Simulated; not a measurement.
SnSe2/SnSe2/SnSe2 (1T multilayer), computed twice by G0W0.

The cell holds 9 atoms: 3 Sn and 6 Se. Cell: a = 3.839 Å, b = 3.839 Å, c = 53.500 Å, α = 90.0°, β = 90.0°, γ = 120.0°. It derives from Se2Sn1. Regions: layer 1 (SnSe2), 3 atoms (1 Sn and 2 Se); layer 2 (SnSe2), 3 atoms (1 Sn and 2 Se); layer 3 (SnSe2), 3 atoms (1 Sn and 2 Se). Vacuum lies along c.

```xyz
9
Lattice="3.8392 0.0000 0.0000 -1.9196 3.3249 0.0000 0.0000 0.0000 53.5000" Properties=species:S:1:pos:R:3
Sn    0.0000    0.0000   20.7561
Se    0.0000    2.2166   22.3498
Se    1.9196    1.1083   19.1625
Sn    0.0000    0.0000   26.7500
Se    0.0000    2.2166   28.3419
Se    1.9196    1.1083   25.1581
Sn    0.0000    0.0000   32.7439
Se    0.0000    2.2166   34.3375
Se    1.9196    1.1083   31.1502
```

The structure was relaxed with PBE-D3(BJ). The runs that relaxed it are not among those shown.

The first (start PBE, 6×6×1 mesh, 908 empty bands, screening to 70 eV, PAW set soft_1 files; 1 × NVIDIA H100 80GB HBM3 (shared by 6 runs) with 3 threads of AMD EPYC 7R13 (Zen 3), shared host) gave, on its mesh: starting gap 0.68 eV, G0W0 gap 1.23 eV, mean of 1 + 4πα/V (set by the cell height) 4.03, 63 s.

The second gave: starting gap 0.68 eV, G0W0 gap 1.21 eV, mean of 1 + 4πα/V (set by the cell height) 4.09, 97 s.

What was changed in the input? Choose among start, files, mesh, bands and cutoff, frequency model or another key.

Changed: empty bands from 908 to 363 and screening cutoff (eV) from 70.0 to 38. The starting gap stayed, which rules out the functional and points to the GW step. Other changes could give like numbers; this is the one that was made.

Limits: not at the basis limit; coarse mesh for a sheet; no spin-orbit coupling.

[Paths, hosts, dates, memory and timing lines, banners, echoed tables and standing remarks are left out of the program output.]

[Logs are printed without paths, hosts, clocks, repeated set-up lines and the standing remarks that a program may print on its own settings, such as how far it seeks lower states.]

[Runs of the session that timed out or met a known fault of the program may be left out.]

[Cells called generated may have been cut or substituted from an entry of the Crystallography Open Database or the Materials Project.]

[Hosts, paths, dates, database ids (printed as entryN), source tags and the programs' standing remarks are cut or masked in the printed files.]
